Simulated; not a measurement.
Computed results, one entry a study.

**Pd(100) / 5.5 Å vacuum / Pt(100) under bias**

The cell holds 26 atoms: 13 Pd and 13 Pt. Cell: a = 2.751 Å, b = 2.751 Å, c = 66.758 Å, α = 90.0°, β = 90.0°, γ = 90.0°. It derives from Pd and Pt. Regions: left lead, 13 atoms (13 Pd); right lead, 13 atoms (13 Pt). Vacuum lies along c.

* method: plane-wave DFT, PBE, PAW files; density and current solved under bias between two reservoirs (Landauer), atoms on ideal sites; PAW set soft_1 (and 1 further level or step)
* program: unnamed code
* settings of one run: cutoff 420 eV, 7×7×1 k-mesh, Fermi-Dirac occupations, smearing width 0.1 eV, left face Pd(100), right face Pt(100), gap width 5.5 A, plane to plane, PAW set soft 1
* cost: 1 run, 19 min in all on 8 threads of Arm Neoverse V2, shared host (the runs of this entry)
* notes: The program’s warnings: xc potential rough in thin density. On every other k-point the current differs by up to 5.5 % (at -0.8 V), a sign, though no proof, that the mesh serves. Spin-orbit coupling is left out, which matters for Pt. 1 further run is left out: refused by the program, or repeats without effect or without named leads.
* conductance at 0 V: 1.9e13 S/m²
* current density at -1.6 V: -3.99e13 A/m²
* current density at -0.8 V: -1.80e13 A/m²
* current density at 0.8 V: 1.60e13 A/m²
* current density at 1.6 V: 3.08e13 A/m²
* voltage drop at 1.6 V: 1.59 V

The junction passes 3.1e13 A/m² at 1.6 V and has a conductance of 1.9e13 S/m² at 0 V. With 0.018 G0 per surface cell the junction is in the tunnelling regime.

[Hosts, paths, dates, database ids (printed as entryN), source tags and the programs' standing remarks are cut or masked in the printed files.]
